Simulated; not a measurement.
# Optical response of MgI2

Aim: the dielectric function of MgI2, and the optical constants that follow from it. The cell comes from an older database entry, whose edges can differ from later determinations, mostly by under a per cent.

Method: DFT, PBE, plane-wave PAW, default files, scalar-relativistic, independent-particle optical response without local fields.

The database entry behind the starting cell has ideal inner coordinates that were not refined, so it need not match the best structure at ambient conditions.

### Step 1. The structure

Symmetry: P-3m1, No. 164, trigonal system. Conventional cell: a = 4.140 Å, b = 4.140 Å, c = 6.880 Å, α = 90.00°, β = 90.00°, γ = 120.00°. Nearest to I lie 3 Mg at 2.94 Å. Mg has 6 I at 2.94 Å nearest. Farther neighbours and most contacts between anions are not listed.

### Step 2. Ground state and bands

First the ground state: is it a metal or has it a gap?

This step: DFT, PBE, plane-wave PAW, default files, scalar-relativistic, ground state.

Contents of input.yaml:

```yaml
crystal:
  lattice:
    - [4.14, 0.0, 0.0]
    - [-2.07, 3.5853451717, 0.0]
    - [0.0, 0.0, 6.88]
  atoms:
    - { symbol: I, position: [0.6666666667, 0.3333333333, 0.75] }
    - { symbol: I, position: [0.3333333333, 0.6666666667, 0.25] }
    - { symbol: Mg, position: [0.0, 0.0, 0.0] }
kpoints:
  mp_grid: { grid: [6, 6, 4] }
  band_path:
    path:
      - [[0.0, 0.0, 0.0], [0.5, 0.0, 0.0], [0.33333333, 0.33333333, 0.0], [0.0, 0.0, 0.0], [0.0, 0.0, 0.5], [0.5, 0.0, 0.5], [0.33333333, 0.33333333, 0.5], [0.0, 0.0, 0.5]]
      - [[0.5, 0.0, 0.5], [0.5, 0.0, 0.0]]
      - [[0.33333333, 0.33333333, 0.0], [0.33333333, 0.33333333, 0.5]]
    npoints: 6
scf:
  occupations: { method: fermi_dirac, width: 0.05 }
  n_extra_bands: 7
hamiltonian:
  xc: pbe
  pseudopotentials: { kind: paw }
output:
  forces: true
  stress: true
  populations: true
  write_bands: true
  write_density: true
  write_potential: true
  elf: true
  volumetric_format: npy
```

Launch:

```bash
dft run input.yaml --threads 4 --pin off --max-ram 8192MiB --backend cpu --events-out ev --progress --plain --runs-dir out
```

Numbers of over 12 decimals in the logs are rounded to 6 here.

Output:

```text
scf.n_extra_bands = 7 over 22 filled bands (N_el = 44.0): the run solves 29 bands
Engine: dft, aarch64-unknown-linux-gnu
Pseudopotentials: kind: paw
Pseudopotential: I, paw, valence charge 17, recommended cutoff 420 eV (normal), I.paw
Pseudopotential: Mg, paw, valence charge 10, recommended cutoff 420 eV (normal), Mg.paw
Functional definition: PBE
  parameter kappa = 0.804
  parameter beta = 0.066725
  exchange = pbe_x(kappa = kappa, mu = beta*pi^2/3)
  correlation = pbe_c(beta = beta)
Crystal: 3 atoms, lattice volume = 102.122 Å³
Basis set: ecut = 420 eV, 1979 PW (Γ), exchange–correlation on 60×60×96 points (8 copies of the dense FFT grid, shifted against one another)
Bands: 29, of which v1, the nominal top of the filled ones, is band 22 counted from 1 (21 counted from 0)
Symmetry: 12 space group operations
Space group: P-3m1 (ITA 164), of the structure as read, at distance tolerance 4.7e-5 Å
k-points: 24 of 144
Non-local potential: I, projectors of the file, l = 0: 2, l = 1: 2, l = 2: 2, l = 3: 2
Non-local potential: Mg, projectors of the file, l = 0: 3, l = 1: 2, l = 2: 1
PAW form: soft (Blöchl's): semilocal exchange-correlation on the pseudo side does not see the compensation charge
PAW one-centre angular grid: I, 590 points (default); XC on 64 Gauss nodes
PAW one-centre angular grid: Mg, 110 points (default); XC on 64 Gauss nodes
Initial density: superposition of atomic densities (neutral atoms: chi_scale 0, normalization atom), corrected by the library's trained network
Initial wavefunctions: pseudopotential atomic-orbital guess
Functional: x = pbe(κ = 0.804, μ = 0.219515), c = pbe(β = 0.066725)
SCF iter   1: F=—  HF=-16952.765287 eV  |F-HF|=—  |Δ(HF+E_count)|=         —  Δρ=6.74e-4  dr2=3.09e-4  ethr=1.77e-3  ⟨swp⟩=8.0  Hψ=3615  notcnv=0  defer=8
preconditioner: auto → Resta (q_TF=auto, 2.371 Å⁻¹)  ε∞=2.8  [insulator: Δε(μ)=3.481 eV  Ē_g=10.900 eV  σ=0.050 eV  W_gap=1.00  n_scr=22 (ndim 8)  ℏωp=14.7 eV  f_vac=0.077  D(μ)=0.00/eV (n_scr^D=0)  ε∞_Penn≈2.8]
SCF iter   2: F=—  HF=-16952.764548 eV  |F-HF|=—  |Δ(HF+E_count)|=   7.39e-4  Δρ=5.02e-4  dr2=4.95e-4  ethr=7.02e-7  ⟨swp⟩=3.0  Hψ=1506  notcnv=0  defer=23
SCF iter   3: F=—  HF=-16952.764505 eV  |F-HF|=—  |Δ(HF+E_count)|=   4.25e-5  Δρ=2.77e-4  dr2=1.00e-4  ethr=7.02e-7  ⟨swp⟩=2.6  Hψ=1026  notcnv=0  defer=23
SCF iter   4: F=—  HF=-16952.764567 eV  |F-HF|=—  |Δ(HF+E_count)|=   6.13e-5  Δρ=6.91e-5  dr2=4.99e-6  ethr=2.28e-7  ⟨swp⟩=3.0  Hψ=1168  notcnv=0  defer=23
SCF iter   5: F=—  HF=-16952.764576 eV  |F-HF|=—  |Δ(HF+E_count)|=   9.21e-6  Δρ=3.78e-5  dr2=3.17e-6  ethr=1.13e-8  ⟨swp⟩=3.0  Hψ=1129  notcnv=0  defer=23
SCF iter   6: F=—  HF=-16952.764576 eV  |F-HF|=—  |Δ(HF+E_count)|=   1.51e-7  Δρ=8.86e-6  dr2=1.62e-7  ethr=7.20e-9  ⟨swp⟩=3.0  Hψ=1105  notcnv=0  defer=23
SCF iter   7: F=-16952.764576 eV  HF=-16952.764576 eV  |F-HF|=3.22e-9  |Δ(HF+E_count)|=   7.71e-8  Δρ=1.52e-6  dr2=2.21e-9  ethr=2.27e-10  ⟨swp⟩=14.9  Hψ=5125  notcnv=0
SCF 1 converged in 7 iterations: F = -16952.764576 eV  dr2 = 2.21e-9
  greatest PAW one-centre occupation: 1.000 electrons in one spin orbital (limit 2), on the Mg atom at site 2 (counted from 0), in its partial waves of l = 0
NSCF: frozen V_eff on 57 k-points
SCF converged after 7 iterations
Free energy (F): -16952.764576 eV
Harris-Foulkes:  -16952.764576 eV  (|F-HF|=3.22e-9)
Internal energy: -16952.764576 eV  (E = F + TS)
E sigma→0 (E₀):  -16952.764576 eV
Fermi energy:    6.708737 eV
--- Per-component energies (eV) ---
  E_band       = -1121.506858
  E_kinetic    = 453.629730
  E_local      = -5733.004693  (includes V_loc(G=0)·N_el)
  E_nonlocal   = -85.766326
  E_hartree    = 2700.961952
  E_xc         = -285.123282
  E_vxc        = -294.633737  (∫ρ·V_xc dr)
  E_paw        = -9926.209159  (= ΣΔE_a)
  E_vpaw       = -863.654329  (= ΣTr[D̂ρ^β])
  E_aug_tail   = -0.000018  (compensation charges beyond the density's cutoff)
  E_ewald      = -4077.252780
  E_smearing   = -0.000000  (= −TS)
  E_closure    = 0.000000  (closes the sum)
  Σ components = -16952.764576   (vs F -16952.764576, Δ=0.00e0)
--- Forces (eV/Å), atoms counted from 1 ---
  atom   1  I      0.00000000    -0.00000000     0.24583098
  atom   2  I      0.00000000     0.00000000    -0.24583098
  atom   3  Mg     0.00000000    -0.00000000     0.00000000
  max |Σ_I F_I| component: 5.26e-31 eV/Å
--- Stress (GPa, compression-positive) ---
        0.848565       0.000000       0.000000
        0.000000       0.848565       0.000000
        0.000000       0.000000       0.270558
  P = ⅓ Tr σ = 0.6559 GPa (6.559 kbar)
--- Band table (eV; the first three rows and the last of 24) ---
  k-point 0: bands = [... 18 lower, 4.6009, 4.9425, 4.9663, 4.9663, 8.6080, 9.8335, 11.7908, 11.7908, ... 3 higher]
  k-point 1: bands = [... 18 lower, 4.6468, 4.6468, 4.9183, 4.9183, 9.1703, 9.8813, 11.6820, 11.6820, ... 3 higher]
  k-point 2: bands = [... 18 lower, 4.7229, 4.7229, 4.8400, 4.8400, 9.6767, 9.9016, 11.5921, 11.5921, ... 3 higher]
  k-point 23: bands = [... 18 lower, 2.2446, 2.7317, 4.4142, 4.4142, 9.6601, 10.5707, 10.5707, 12.1790, ... 3 higher]
--- Löwdin populations: 3 sites ---
  site symbol       q [e]
     0      I     17.5656
     1      I     17.5656
     2     Mg      8.6405
  spilling = 0.005188 (of n_electrons = 44.000000)
```

Elapsed: 2.1 s, on 4 threads of Arm Neoverse V1, shared host; peak memory 0.48 GiB; 7.7 s of CPU time.

Reading the cycles: dr2 is the Hartree energy of the density residual (eV), the measure of convergence; HF is the Harris–Foulkes estimate of the energy, which meets the free energy F at convergence.

Read-outs, printed or worked out from the files:

| Quantity | Value |
| --- | --- |
| free energy | -16952.7646 eV |
| Fermi energy | 6.709 eV |
| gap by band count | 3.491 eV |
| electrons | 44 |
| symmetry operations | 12 |
| pressure | 0.6559 GPa |
| gap on the k-mesh | 3.491 eV |
| volume | 102.1 Å³ |
| gap on the path | 3.468 eV |
| least direct gap on the path | 3.642 eV |

There is a gap, 3.47 eV on the path, so no carriers' term is needed. The cell is left with a pressure of 0.7 GPa and forces up to 0.25 eV/Å, as it stands unrelaxed at this level.

The electronic bands at the labelled points (eV, zero at the Fermi level; v1 is the highest filled band, c1 the lowest empty one):

```tsv
point	v4	v3	v2	v1	c1	c2	c3	c4
Γ	-2.11	-1.77	-1.74	-1.74	1.90	3.12	5.08	5.08
halfway	-3.26	-2.65	-2.02	-1.92	2.77	3.68	4.54	5.37
M	-3.67	-3.03	-2.70	-2.15	1.93	3.56	3.66	5.14
halfway	-3.57	-3.54	-2.76	-2.75	2.15	4.24	4.56	5.23
K	-4.02	-3.62	-3.05	-3.05	2.00	5.44	5.44	6.00
halfway	-3.79	-2.68	-2.37	-2.07	2.93	4.29	4.93	5.10
Γ	-2.11	-1.77	-1.74	-1.74	1.90	3.12	5.08	5.08
halfway	-2.06	-2.06	-1.79	-1.79	2.46	3.17	4.97	4.97
A	-1.99	-1.99	-1.87	-1.87	2.97	3.19	4.88	4.88
halfway	-2.82	-2.77	-2.46	-2.15	2.56	3.98	4.68	5.31
L	-2.86	-2.82	-2.58	-2.44	1.75	3.37	3.92	4.26
halfway	-3.65	-3.37	-2.39	-2.34	2.38	3.69	4.28	5.09
H	-4.46	-3.98	-2.29	-2.29	2.95	3.86	3.86	5.47
halfway	-3.13	-2.84	-2.46	-2.39	2.80	4.19	4.99	5.07
A	-1.99	-1.99	-1.87	-1.87	2.97	3.19	4.88	4.88
jump to L	-2.86	-2.82	-2.58	-2.44	1.75	3.37	3.92	4.26
halfway	-3.34	-2.95	-2.53	-2.27	1.76	3.29	4.29	4.79
M	-3.67	-3.03	-2.70	-2.15	1.93	3.56	3.66	5.14
jump to K	-4.02	-3.62	-3.05	-3.05	2.00	5.44	5.44	6.00
halfway	-4.29	-3.78	-2.63	-2.63	2.41	4.50	4.50	5.92
H	-4.46	-3.98	-2.29	-2.29	2.95	3.86	3.86	5.47
```

Electrostatic potential energy in the ac plane at fractional y = 0.000, with atoms of Mg within 0.2 Å of it. With pseudopotentials it is smooth inside the atoms' cores, unlike the true potential.

Ten even steps from '0' (-34 eV) to '9' (11 eV), each cell a mean:
```
00478999998610
12678999998742
66789999998876
88899988899988
99999888889999
99999888889999
99999888899999
99999988999999
99999999999999
99999999999999
99999999999999
99999999999999
99999999999999
99999999999999
99999999999999
99999988899999
99999888889999
99999888889999
88999888899988
77889999999877
34788999998764
00478999998620
00268999998600
```
Atoms in or near the plane, at fractional coordinates: Mg at (0.00, 0.00).

ELF in the ac plane at fractional y = 0.000, with atoms of Mg within 0.2 Å of it. It is the smooth field of the valence electrons, not physical close to the nuclei.

Ten even steps from '_' (0.00) to '@' (0.74), each cell a mean:
```
==++::__..::::::::::..__==++
++==....==++++++++++--__::==
____..==##%%%%%%%%%%**--____
____--**@@@@@@@@@@@@%%++..__
....--**@@@@@@@@@@@@%%++::..
__..--**@@@@@@@@@@@@%%++::__
____::++%%@@@@@@@@@@##==..__
____..==##@@@@@@@@@@**--____
______::++##%%%%%%##==::____
______..::--======--..______
______________..____________
____________________________
________..::::--::::..______
______::==**######**--..____
____..--##%%@@@@@@%%++--____
____::++%%@@@@@@@@@@##==..__
____::**@@@@@@@@@@@@%%++..__
__..--**@@@@@@@@@@@@%%++::..
__..--**@@@@@@@@@@@@%%++::..
____..==%%@@@@@@@@%%##--____
--::__..++**######**==....::
++++::__::----------..__==++
--==--__............__..++==
```
Atoms in or near the plane, at fractional coordinates: Mg at (0.00, 0.00).

### Step 3. Spectrum

With the density converged, the vertical transitions are summed over the zone.

This step: DFT, PBE, plane-wave PAW, default files, scalar-relativistic, independent-particle optical response without local fields.

input.yaml, the sections that differ from step 2:

```yaml
kpoints:
  mp_grid: { grid: [6, 6, 4] }
scf:
  occupations: { method: fixed }
output:
  optics:
    e_range: [0, 20]
    de: 0.05
    sigma: 0.15
    nscf_kmesh: { grid: [9, 9, 4] }
    bands: { spectra_wanted_up_to: 20 }
# crystal, hamiltonian: as in step 2
```

Output:

```text
[...]
Crystal: 3 atoms, lattice volume = 102.122 Å³
Basis set: ecut = 420 eV, 1979 PW (Γ)
Bands: 27, of which v1, the nominal top of the filled ones, is band 22 counted from 1 (21 counted from 0)
Symmetry: 12 space group operations
[...]
k-points: 24 of 144
[...]
SCF iter   1: F=—  HF=-16952.765393 eV  |F-HF|=—  |Δ(HF+E_count)|=         —  Δρ=6.75e-4  dr2=3.52e-4  ethr=1.77e-3  ⟨swp⟩=5.2  Hψ=2481  notcnv=0  defer=65
[...]
SCF iter  10: F=-16952.764584 eV  HF=-16952.764584 eV  |F-HF|=3.64e-12  |Δ(HF+E_count)|=  1.46e-11  Δρ=3.13e-8  dr2=8.61e-13  ethr=1.00e-12  ⟨swp⟩=10.0  Hψ=3156  notcnv=0
SCF 1 converged in 10 iterations: F = -16952.764584 eV  dr2 = 8.61e-13
[...]
NSCF: frozen V_eff on 43 k-points
[...]
output.optics: what the bands over the 69 summed would add to eps1, eps2 and the energy-loss function is held between a lower and an upper bound (6 Lanczos steps). eps1, eps2 and their loss function (loss_summed_bands) are given on every row as the summed bands alone make them. Along an axis, on a row where the two bounds hold the loss function to about 1 % of the greater of itself and 0.5 % of |1/eps|, its cell (loss_completed) is given, with the completed eps1 and eps2 that it is formed of (a cell that is left empty reads nan in the table and null in the record). The two bounds hold it so along every axis on all 401 rows up to 20.000 eV. [rest of the remark cut]
SCF converged after 10 iterations
Free energy (F): -16952.764584 eV
[...]
Internal energy: -16952.764584 eV  (E = F + TS)
E sigma→0 (E₀):  -16952.764584 eV
Fermi energy:    4.966308 eV
[...]
--- Band table (eV; the first three rows and the last of 24) ---
  k-point 0: bands = [... 18 lower, 4.6009, 4.9426, 4.9663, 4.9663, 8.6080, 9.8335, 11.7908, 11.7908, ... 1 higher]
  k-point 1: bands = [... 18 lower, 4.6468, 4.6468, 4.9183, 4.9183, 9.1703, 9.8813, 11.6820, 11.6820, ... 1 higher]
  k-point 2: bands = [... 18 lower, 4.7229, 4.7229, 4.8400, 4.8400, 9.6767, 9.9016, 11.5921, 11.5921, ... 1 higher]
  k-point 23: bands = [... 18 lower, 2.2446, 2.7317, 4.4142, 4.4142, 9.6601, 10.5707, 10.5707, 12.1791, ... 1 higher]
```

Run time: 39 s. Hardware: 4 threads; peak memory 1.3 GiB; 2.5 min of CPU time.

Read-outs, printed or worked out from the files:

```
electronic dielectric constant ε∞, mean over x, y and z (by symmetry where fewer were run)                                                          : 4.999
absorption onset, first axis (α over 10⁴ cm⁻¹, or the direct gap if that lies higher)                                                               : 3.642 eV
main peak of Im epsilon, first axis                                                                                                                 : 7.083 eV
centre of weight of the strongest loss peak in the window                                                                                           : 16.67 eV
photocurrent from vertical transitions in a film 500 nm thick on a perfect mirror (two passes), AM1.5G, no front reflection, all carriers collected : 0.2164 mA/cm²
least direct gap on the mesh                                                                                                                        : 3.642 eV
bands summed                                                                                                                                        : 69
spectra valid up to                                                                                                                                 : 28.63 eV
program's estimate of the k-sum error in Im epsilon                                                                                                 : 0.13 %
electrons in the f-sum                                                                                                                              : 28.81
```

Table of Im ε by photon energy; read off at these points:

```tsv
photon energy (eV)	E ∥ x or y	E ∥ z
3.00	0	0
3.50	0.0227	0.0109
4.00	0.929	0.667
4.50	2.83	3.94
5.00	8.34	4.69
5.15	8.63	4.15
5.50	8.16	3.88
5.65	8.92	6.37
6.00	8.26	12.3
6.15	8.83	12.9
6.50	8.67	11.4
7.00	9.68	8.56
7.10	9.77	8.58
7.50	7.80	9.12
8.00	6.80	7.62
8.50	3.81	3.61
9.00	2.63	2.25
9.50	2.51	2.22
10.00	2.26	2.07
10.50	1.82	1.49
11.00	1.47	1.36
11.50	1.24	1.40
12.00	1.01	0.985
12.50	0.821	0.872
13.00	0.747	0.866
13.50	0.632	0.751
14.00	0.545	0.674
14.50	0.537	0.540
15.00	0.593	0.502
15.50	0.511	0.465
16.00	0.419	0.418
16.50	0.370	0.380
17.00	0.328	0.356
17.50	0.387	0.328
18.00	0.326	0.307
18.50	0.286	0.291
19.00	0.237	0.266
19.50	0.200	0.217
20.00	0.193	0.205
```

Table of Re ε by photon energy:

```tsv
photon energy (eV)	E ∥ x or y	E ∥ z
0.0	5.03	4.93
0.5	5.06	4.96
1.0	5.14	5.03
1.5	5.28	5.16
2.0	5.50	5.37
2.5	5.83	5.68
3.0	6.35	6.15
3.5	7.33	7.02
4.0	8.86	8.70
4.5	11.2	9.11
5.0	8.79	7.08
5.5	6.63	10.1
6.0	4.71	8.73
6.5	3.08	1.66
7.0	1.24	0.575
7.5	-1.20	-1.08
8.0	-3.57	-4.68
8.5	-3.39	-3.89
9.0	-2.25	-2.53
9.5	-1.53	-1.78
10.0	-1.63	-1.61
10.5	-1.45	-1.29
11.0	-1.23	-0.962
11.5	-1.05	-0.946
12.0	-0.856	-0.824
12.5	-0.677	-0.569
13.0	-0.504	-0.428
13.5	-0.390	-0.415
14.0	-0.244	-0.317
14.5	-0.0801	-0.232
15.0	-0.0389	-0.0753
15.5	-0.0520	-0.0430
16.0	0.00702	0.0348
16.5	0.0873	0.0928
17.0	0.179	0.153
17.5	0.230	0.199
18.0	0.230	0.246
18.5	0.256	0.291
19.0	0.290	0.301
19.5	0.353	0.336
20.0	0.395	0.379
```

Table of loss function −Im 1/ε at q → 0 by energy loss; read off at these points:

```tsv
energy loss (eV)	E ∥ x or y	E ∥ z
3.00	0	0
3.50	4.2e-4	2.2e-4
4.00	0.0117	0.00876
4.50	0.0212	0.0399
5.00	0.0568	0.0650
5.50	0.0739	0.0334
6.00	0.0914	0.0541
6.50	0.102	0.0856
7.00	0.102	0.116
7.50	0.125	0.108
8.00	0.115	0.0953
8.50	0.146	0.128
9.00	0.220	0.197
9.50	0.291	0.274
10.00	0.290	0.301
10.50	0.337	0.384
11.00	0.401	0.490
11.50	0.469	0.490
12.00	0.576	0.597
12.50	0.725	0.804
13.00	0.919	0.928
13.50	1.15	1.02
14.00	1.53	1.22
14.50	1.82	1.56
15.00	1.68	1.95
15.50	1.94	2.13
16.00	2.38	2.37
16.50	2.56	2.48
16.65	2.60	2.47
17.00	2.35	2.37
17.50	1.91	2.23
17.80	2.14	2.09
18.00	2.05	1.98
18.50	1.94	1.72
19.00	1.69	1.65
19.50	1.22	1.36
20.00	1.00	1.11
```

Refractive index n and extinction k against photon energy:

```tsv
photon energy (eV)	n, E ∥ x or y	k, E ∥ x or y	n, E ∥ z	k, E ∥ z
0	2.24	0	2.22	0
1	2.27	0	2.24	0
2	2.35	0	2.32	0
3	2.52	0	2.48	0
4	2.98	0.156	2.95	0.113
5	3.23	1.29	2.79	0.840
6	2.67	1.55	3.45	1.78
7	2.35	2.06	2.14	2.00
8	1.43	2.37	1.46	2.61
9	0.779	1.69	0.654	1.72
10	0.761	1.49	0.711	1.46
11	0.587	1.25	0.594	1.15
12	0.485	1.04	0.479	1.03
13	0.445	0.838	0.519	0.835
14	0.420	0.648	0.463	0.729
15	0.527	0.562	0.465	0.540
16	0.462	0.454	0.477	0.439
17	0.526	0.312	0.520	0.343
18	0.560	0.291	0.565	0.272
19	0.576	0.205	0.593	0.224
20	0.646	0.150	0.636	0.161
```

The reflectivity at normal incidence by photon energy; read off at these points:

```tsv
photon energy (eV)	E ∥ x or y (%)	E ∥ z (%)
0.00	14.7	14.4
0.50	14.8	14.4
1.00	15.0	14.7
1.50	15.5	15.1
2.00	16.2	15.8
2.50	17.2	16.7
3.00	18.7	18.1
3.50	21.2	20.4
4.00	24.9	24.5
4.50	30.1	27.8
5.00	34.0	25.9
5.50	32.6	29.2
6.00	32.7	39.9
6.50	34.6	41.9
7.00	39.3	38.2
7.50	41.7	43.4
8.00	50.3	54.6
8.35	53.0	58.5
8.50	53.5	57.9
9.00	48.2	54.0
9.50	40.2	45.0
10.00	42.7	43.7
10.50	43.0	43.5
11.00	42.6	38.4
11.50	42.1	37.6
12.00	41.2	40.9
12.50	40.2	35.5
13.00	36.2	30.9
13.50	34.9	32.8
14.00	31.1	30.7
14.50	23.2	30.6
15.00	20.4	23.7
15.50	22.3	22.9
16.00	21.2	19.6
16.50	17.6	17.2
17.00	13.3	14.3
17.50	10.8	12.3
18.00	11.0	10.4
18.50	10.1	8.70
19.00	8.76	8.35
19.50	6.60	7.16
20.00	5.41	5.86
```

Optical constants at common wavelengths, from n + ik = √ε:

```tsv
wavelength (nm)	n xy	k xy	R (%) xy	1/α xy	n z	k z	R (%) z	1/α z
1550	2.26	0.000	14.9	over 1 mm	2.23	0.000	14.6	over 1 mm
1064	2.28	0.000	15.2	over 1 mm	2.25	0.000	14.8	over 1 mm
633	2.34	0.000	16.1	over 1 mm	2.31	0.000	15.7	over 1 mm
450	2.46	0.000	17.9	over 1 mm	2.43	0.000	17.3	over 1 mm
405	2.54	0.000	18.9	over 1 mm	2.50	0.000	18.3	over 1 mm
365	2.65	0.000	20.5	68 µm	2.60	0.000	19.8	161 µm
308	2.99	0.168	25.0	146 nm	2.98	0.126	24.8	194 nm
```

Rows near the edge hang on the gap, which this functional as a rule makes too small, and phonon-assisted absorption is left out.

A film 1 µm thick would pass 72 % of daylight and look colourless, dimmed by reflection in transmission (x = 0.315, y = 0.332).

At 1064 nm the birefringence n(z) − n(x) is -0.024: the crystal is uniaxial negative at this level.

The f-sum over the summed bands holds 28.8 of the cell's 44 electrons outside the frozen cores, 32 of which lie in bands more than 12 eV below the Fermi level, whose transitions come at higher energies. Up to 20 eV the strength has a mean oscillator energy of 7.3 eV, close to the main peak.

(Part 1 of 2 ends here.)

[Logs are printed without paths, hosts, clocks, repeated set-up lines and the standing remarks that a program may print on its own settings, such as how far it seeks lower states.]

[Hosts, paths, dates, database ids (printed as entryN), source tags and the programs' standing remarks are cut or masked in the printed files.]
